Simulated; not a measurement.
# CaCu3 (built on the sites of a database entry of MgAg3): converging a phonon calculation

Aim: how dense must the meshes and how high the cutoff be for the phonons of CaCu3 (built on the sites of a database entry of MgAg3)?

Calculated with an electronic-structure code; DFT LDA, scalar-relativistic, plane waves, PAW.

Report form: the programs' logs are mostly left out.

The structure was built from a prototype and need not be the compound's stable phase.

### Step 1. Set-up

It takes space group Pm-3m (No. 221, cubic). Conventional cell: a = 3.911 Å, b = 3.911 Å, c = 3.911 Å, α = 90.00°, β = 90.00°, γ = 90.00°. Nearest to Ca lie 12 Cu at 2.77 Å. Cu has 8 Cu at 2.77 Å and 4 Ca at 2.77 Å nearest. Farther neighbours are not listed.

### Step 2. Tight relaxation

Phonons need a cell at rest on their own settings, so the relaxation is repeated with tight tolerances on forces and stress on the k mesh and occupations of the first response run.

Contents of input.yaml:

```yaml
crystal:
  lattice:
    - [3.9107714151, 0.0, 0.0]
    - [0.0, 3.9107714151, 0.0]
    - [0.0, 0.0, 3.9107714151]
  atoms:
    - { symbol: Ca, position: [0.0, 0.0, 0.0] }
    - { symbol: Cu, position: [0.0, 0.5, 0.5] }
    - { symbol: Cu, position: [0.5, 0.0, 0.5] }
    - { symbol: Cu, position: [0.5, 0.5, 0.0] }
kpoints:
  mp_grid: { grid: [12, 12, 12] }
hamiltonian:
  xc: lda
scf:
  occupations: { method: methfessel_paxton, width: 0.2 }
output:
  forces: true
  stress: true
  eigenvalues: true
relax:
  adjacent_minimum: "off"
  f_tol: 0.001
  max_steps: 60
  cell: { stress_tol: 0.01 }
```

Started as:

```sh
> dft run input.yaml --threads 8 --pin off --max-ram 14336MiB --backend cpu --events-out ev --progress --plain --runs-dir out
```

Run time: 6.5 s. Hardware: 8 threads of Arm Neoverse N1, shared host; peak memory 0.59 GiB; 47 s of CPU time.

Little changed from the start: no atom moved by 0.005 Å and no cell edge by 0.1 %.

Numbers from this step:

```yaml
pressure: -0.008174 GPa
volume_per_atom: 14.95 Å³
gap_on_the_k_mesh: 0 eV
```

The forces vanish by symmetry and the pressure is -0.008 GPa, within the tolerances set. The cell now holds 14.95 Å³/atom.

### Step 3. The dispersion

Stability and thermal properties need the whole zone. Linear response on a 4×4×4 q mesh gives force constants as far as a supercell of that size would.

input.yaml, the sections that differ from step 2:

```yaml
output:
  eigenvalues: true
phonons:
  method: dfpt
  qmesh: [4, 4, 4]
  temperatures: { t_max: 1000, t_step: 50 }
  qpath:
    path:
      - [[0.0, 0.0, 0.0], [0.0, 0.5, 0.0], [0.5, 0.5, 0.0], [0.0, 0.0, 0.0], [0.5, 0.5, 0.5], [0.0, 0.5, 0.0]]
      - [[0.5, 0.5, 0.5], [0.5, 0.5, 0.0]]
    npoints: 10
# crystal, kpoints, hamiltonian, scf: as in step 2
# relax: removed
```

It took 45 min on 8 threads; peak memory 8.3 GiB.

Numbers from this step:

```
sum-rule residual before enforcement                    : 9.51e-5 eV/Å²
lowest frequency on the path                            : -62.93 cm⁻¹
point group                                             : m-3m
highest frequency on the path or at a solved wavevector : 267.7 cm⁻¹
highest optical mode at the zone centre (no LO-TO term) : 258.1 cm⁻¹
lowest optical zone-centre mode                         : -48.49 cm⁻¹
lowest mode on the q mesh (acoustic modes at Γ apart)   : -62.93 cm⁻¹
```

Frequencies (cm⁻¹) solved at each irreducible wavevector; negative means imaginary. Frequencies by wavevector, by row:

```csv
q in reciprocal lattice units,star,mode 1,mode 2,mode 3,mode 4,mode 10,mode 11,mode 12
0 0 0,1,-48.5,-48.5,-48.5,0,258.1,258.1,258.1
0 0 0.25,6,-50.7,-50.7,-37.6,46.3,252.3,252.3,256.1
0 0 -0.5,3,-48,-48,11.9,75.3,244.6,244.6,250.7
0 0.25 0.25,12,-56.1,-50.5,15.2,52.9,242.1,246.1,261.1
0 0.25 -0.5,12,-53.1,-49.8,41.1,80,229.6,253.3,258.5
0 -0.5 -0.5,3,-52,-43.1,52.9,80.7,212.3,264.1,264.1
0.25 0.25 0.25,8,-48.8,-48.8,31.8,40.4,231.5,259.9,259.9
0.25 0.25 -0.5,12,-49.2,-45.4,25.8,44.3,243.1,258.9,262.3
0.25 -0.5 -0.5,6,-45.5,-44.4,26.4,26.4,250.3,266.8,266.8
-0.5 -0.5 -0.5,1,-62.9,-62.9,-62.9,-58,267.7,267.7,267.7
```

Interpolated from a 4×4×4 q mesh. Phonon branches along the path, in cm⁻¹:

```csv
point,branch 1,branch 2,branch 3,branch 4,branch 9,branch 10,branch 11,branch 12
Γ,-48,-48,-48,0,144,258,258,258
halfway,-51,-51,-38,46,141,252,252,256
X,-48,-48,12,75,140,245,245,251
halfway,-53,-50,41,80,143,230,253,258
M,-52,-43,53,81,150,212,264,264
halfway,-56,-50,15,53,144,242,246,261
Γ,-48,-48,-48,0,144,258,258,258
halfway,-49,-49,32,40,146,232,260,260
R,-63,-63,-63,-58,150,268,268,268
halfway,-49,-45,26,44,145,243,259,262
X,-48,-48,12,75,140,245,245,251
jump to R,-63,-63,-63,-58,150,268,268,268
halfway,-46,-44,26,26,150,250,267,267
M,-52,-43,53,81,150,212,264,264
```

Symmetry leaves 10 wavevectors to solve. The lowest mode among them, the acoustic zeros apart, lies at q = (-0.5, -0.5, -0.5) and is imaginary, 62.9i cm⁻¹, so the energy falls along it.

### Step 4. Another q mesh, q mesh 2×2×2

The q mesh is changed to 2×2×2, to see how far the force constants must reach.

input.yaml: that of step 3 with these lines changed.

```diff
@@ -20,3 +20,3 @@
   method: dfpt
-  qmesh: [4, 4, 4]
+  qmesh: [2, 2, 2]
   temperatures: { t_max: 1000, t_step: 50 }
```

It took 7.3 min on 8 threads; peak memory 2.4 GiB.

Frequencies (cm⁻¹) solved at each irreducible wavevector; negative means imaginary. Frequencies by wavevector, by row:

```csv
q in reciprocal lattice units,star,mode 1,mode 2,mode 3,mode 4,mode 10,mode 11,mode 12
0 0 0,1,-48.5,-48.5,-48.5,0,258.1,258.1,258.1
0 0 -0.5,3,-48,-48,11.9,75.3,244.6,244.6,250.7
0 -0.5 -0.5,3,-52,-43.1,52.9,80.7,212.3,264.1,264.1
-0.5 -0.5 -0.5,1,-62.9,-62.9,-62.9,-58,267.7,267.7,267.7
```

### Step 5. Another q mesh, q mesh 3×3×3

The q mesh is changed to 3×3×3, to see how far the force constants must reach.

input.yaml: that of step 4 with these lines changed.

```diff
@@ -20,3 +20,3 @@
   method: dfpt
-  qmesh: [2, 2, 2]
+  qmesh: [3, 3, 3]
   temperatures: { t_max: 1000, t_step: 50 }
```

It took 15 min on 8 threads; peak memory 7.3 GiB.

The run was cut off at the time limit after its SCF cycle had converged; no result of it is taken.

The program's message: “Warning: RAYON”

### Step 6. Another k mesh, k-mesh 4×4×4, q mesh 2×2×2

The k mesh is changed to 4×4×4 on a small fixed q mesh, to find the coarsest that serves.

input.yaml: that of step 5 with these lines changed.

```diff
@@ -11,3 +11,3 @@
 kpoints:
-  mp_grid: { grid: [12, 12, 12] }
+  mp_grid: { grid: [4, 4, 4] }
 hamiltonian:
@@ -20,3 +20,3 @@
   method: dfpt
-  qmesh: [3, 3, 3]
+  qmesh: [2, 2, 2]
   temperatures: { t_max: 1000, t_step: 50 }
```

Wall time 45 s (8 threads); peak memory 0.66 GiB.

The run finished; it serves as a test, and its numbers are not taken as the result.

### Step 7. Another k mesh, k-mesh 6×6×6, q mesh 2×2×2

The k mesh is changed to 6×6×6 on a small fixed q mesh, to find the coarsest that serves.

input.yaml: that of step 6 with these lines changed.

```diff
@@ -11,3 +11,3 @@
 kpoints:
-  mp_grid: { grid: [4, 4, 4] }
+  mp_grid: { grid: [6, 6, 6] }
 hamiltonian:
```

Wall time 91 s (8 threads); peak memory 0.87 GiB; 11 min of CPU time.

The run finished; it serves as a test, and its numbers are not taken as the result.

### Step 8. Another k mesh, k-mesh 8×8×8, q mesh 2×2×2

The k mesh is changed to 8×8×8 on a small fixed q mesh, to find the coarsest that serves.

input.yaml: that of step 7 with these lines changed.

```diff
@@ -11,3 +11,3 @@
 kpoints:
-  mp_grid: { grid: [6, 6, 6] }
+  mp_grid: { grid: [8, 8, 8] }
 hamiltonian:
```

Wall time 2.8 min (8 threads); peak memory 1.2 GiB.

The highest optical mode at the zone centre (no LO-TO term) is 260.0 cm⁻¹, +1.9 cm⁻¹ against the base run.

### Step 9. All levels side by side

Times are for 8 threads of Arm Neoverse N1, shared host. The runs compared:

```csv
no.,run,lowest frequency on the path (cm⁻¹),zero point energy (eV/cell),share of modes left out,highest frequency on the path or at a solved wavevector (cm⁻¹),highest optical mode at the zone centre (no LO-TO term) (cm⁻¹),time,memory (GiB)
1,dispersion,-62.93,0.08850,0.1966,267.7,258.1,45 min,8.3
2,q series,-62.93,0.08870,0.1953,267.7,258.1,7.3 min,2.4
3,k series,-60.70,0.08885,0.1959,268.8,260.0,2.8 min,1.2
```

The runs together. The phonon density of states by wavenumber; read off at these points; values in 1/cm⁻¹/cell:

```csv
wavenumber (cm⁻¹),dispersion,q series,k series
-62,3.1e-4,4.9e-4,1.0e-5
-52,0.199,0.102,0.123
-48,0.182,0.285,0.273
-32,0.00864,0.00736,0.00767
-18,0.00592,0.00658,0.00664
2,0.00576,0.00611,0.00608
18,0.0121,0.0129,0.0141
32,0.0316,0.0292,0.033
42,0.0521,0.0418,0.0441
48,0.0510,0.0473,0.0424
62,0.0386,0.0397,0.0393
78,0.0323,0.0375,0.0384
92,0.0217,0.0223,0.0224
112,0.0323,0.0297,0.0296
128,0.0196,0.0272,0.039
142,0.203,0.216,0.243
158,0,0,0
172,0,0,0
188,0,0,0
202,0,0,0
222,0.00722,0.00695,0.00648
238,0.0530,0.0536,0.0552
252,0.0842,0.0793,0.0712
262,0.132,0.165,0.181
268,0.0399,0.0275,0.0441
```

The runs together, line Ca. The partial phonon density of states, Ca by wavenumber; read off at these points; values in 1/cm⁻¹/cell:

```csv
wavenumber (cm⁻¹),dispersion,q series,k series
-70.0,0,1.0e-6,-
-60.0,3.8e-4,4.9e-4,2.9e-4
-50.0,9.8e-4,0.00175,0.00205
-40.0,0.00119,0.00103,0.00133
-30.0,7.9e-4,6.6e-4,8.5e-4
-20.0,0.00104,8.0e-4,7.9e-4
-10.0,3.0e-4,0.00122,5.6e-4
0.0,3.2e-4,7.1e-5,3.2e-4
10.0,6.9e-4,3.7e-4,3.4e-4
20.0,0.00195,0.00116,0.00102
30.0,0.00187,0.00174,0.00178
40.0,0.00587,0.00400,0.00395
50.0,0.00606,0.00537,0.00542
60.0,0.00772,0.00840,0.00825
70.0,0.00867,0.00845,0.00845
80.0,0.00512,0.00588,0.00577
90.0,0.00378,0.00369,0.00361
100.0,0.00298,0.00258,0.00258
110.0,0.00281,0.00254,0.00249
120.0,0.00298,0.00320,0.00307
130.0,5.8e-4,6.8e-4,7.2e-4
140.0,2.8e-4,3.1e-4,3.2e-4
150.0,1.9e-5,2.2e-5,2.4e-5
160.0,0,0,0
170.0,0,0,0
180.0,0,0,0
190.0,0,0,0
200.0,0,0,0
210.0,3.4e-4,3.2e-4,2.5e-4
220.0,0.00558,0.00498,0.00471
230.0,0.0227,0.0261,0.0224
240.0,0.0380,0.0386,0.0395
250.0,0.0605,0.0552,0.0509
260.0,0.107,0.105,0.104
263.2,0.0921,0.107,0.115
270.0,0.0117,0.00910,0.0166
280.0,0,0,0
```

### Step 10. Another k mesh, q mesh 2×2×2

The k mesh is changed to 12×12×12 on a small fixed q mesh, to find the coarsest that serves.

input.yaml: that of step 8 with these lines changed.

```diff
@@ -11,3 +11,3 @@
 kpoints:
-  mp_grid: { grid: [8, 8, 8] }
+  mp_grid: { grid: [12, 12, 12] }
 hamiltonian:
```

Run time: 5.9 min. Hardware: 8 threads; peak memory 2.3 GiB.

The run was cut off at the time limit after its SCF cycle had converged; no result of it is taken.

The program's message: “Warning: RAYON”

### Step 11. Another k mesh, k-mesh 18×18×18, q mesh 2×2×2

The k mesh is changed to 18×18×18 on a small fixed q mesh, to find the coarsest that serves.

input.yaml: that of step 10 with these lines changed.

```diff
@@ -11,3 +11,3 @@
 kpoints:
-  mp_grid: { grid: [12, 12, 12] }
+  mp_grid: { grid: [18, 18, 18] }
 hamiltonian:
```

Elapsed: 3.8 min, on 8 threads; peak memory 5.7 GiB.

The run was cut off at the time limit after its SCF cycle had converged; no result of it is taken.

The program's message: “Warning: RAYON”

### Step 12. Another cutoff, cutoff 170 eV, q mesh 2×2×2

The cutoff is set to 170 eV on a small fixed q mesh.

input.yaml: that of step 11 with these lines changed.

```diff
@@ -11,3 +11,3 @@
 kpoints:
-  mp_grid: { grid: [18, 18, 18] }
+  mp_grid: { grid: [12, 12, 12] }
 hamiltonian:
@@ -27 +27,3 @@
     npoints: 10
+basis:
+  ecutwfc: 170
```

The job ended after 74 s (8 threads; peak memory 1.7 GiB).

The run finished; it serves as a test, and its numbers are not taken as the result.

### Step 13. Another cutoff, cutoff 230 eV, q mesh 2×2×2

The cutoff is set to 230 eV on a small fixed q mesh.

input.yaml: that of step 12 with these lines changed.

```diff
@@ -28,2 +28,2 @@
 basis:
-  ecutwfc: 170
+  ecutwfc: 230
```

The job ended after 2.1 min (8 threads; peak memory 1.5 GiB).

The run was cut off at the time limit after its SCF cycle had converged; no result of it is taken.

The program's message: “Warning: basis.ecutwfc = 230 eV is below the records' recommended 420 eV, and the density's cutoff is lower with it unless basis.ecutrho_ratio is high enough to keep the records' density cutoff: compa …”

### Step 14. Another cutoff, cutoff 290 eV, q mesh 2×2×2

The cutoff is set to 290 eV on a small fixed q mesh.

input.yaml: that of step 13 with these lines changed.

```diff
@@ -28,2 +28,2 @@
 basis:
-  ecutwfc: 230
+  ecutwfc: 290
```

Elapsed: 80 s, on 8 threads; peak memory 1.7 GiB.

The run was cut off at the time limit after its SCF cycle had converged; no result of it is taken.

The program's message: “Warning: basis.ecutwfc = 290 eV is below the records' recommended 420 eV, and the density's cutoff is lower with it unless basis.ecutrho_ratio is high enough to keep the records' density cutoff: compa …”

### Step 15. What came out

| Quantity | Value |
| --- | --- |
| highest optical mode at the zone centre (no LO-TO term), k-mesh 4×4×4 | 257 cm⁻¹ |
| highest optical mode at the zone centre (no LO-TO term), k-mesh 6×6×6 | 258 cm⁻¹ |
| highest optical mode at the zone centre (no LO-TO term), k-mesh 8×8×8 | 260 cm⁻¹ |
| highest optical mode at the zone centre (no LO-TO term), cutoff 170 eV | 204 cm⁻¹ |

What this shows: The base run has imaginary modes (down to 63i cm⁻¹), and the series also tests whether they stay. Over the whole q mesh series, coarse runs included, the lowest frequency on the path runs from -62.9 to -62.9 cm⁻¹; from 2×2×2 on it stays within 0.1 cm⁻¹ of the finest run (4×4×4), against a tolerance of 1.0. Over the whole k mesh series, coarse runs included, the lowest mode on the q mesh (acoustic modes at Γ apart) runs from -85.0 to -60.7 cm⁻¹; the two finest runs still differ by up to 20.1 cm⁻¹ in a solved mode, so convergence is not shown. All runs share the cell relaxed at the base settings, which is not exactly at rest under another k mesh or cutoff. With no gap, or one that is small against the smearing, the frequencies hang on the k mesh and the smearing, most of all near Kohn anomalies. The phonon runs are without spin polarisation, although the cell has an odd electron count. The starting cell was built on a prototype and not taken from a measurement, so the phase need not exist. These are harmonic frequencies at zero temperature: anharmonic shifts, linewidths and thermal expansion are left out.

[Logs are printed without paths, hosts, clocks, repeated set-up lines and the standing remarks that a program may print on its own settings, such as how far it seeks lower states.]

[Hosts, paths, dates, database ids (printed as entryN), source tags and the programs' standing remarks are cut or masked in the printed files.]
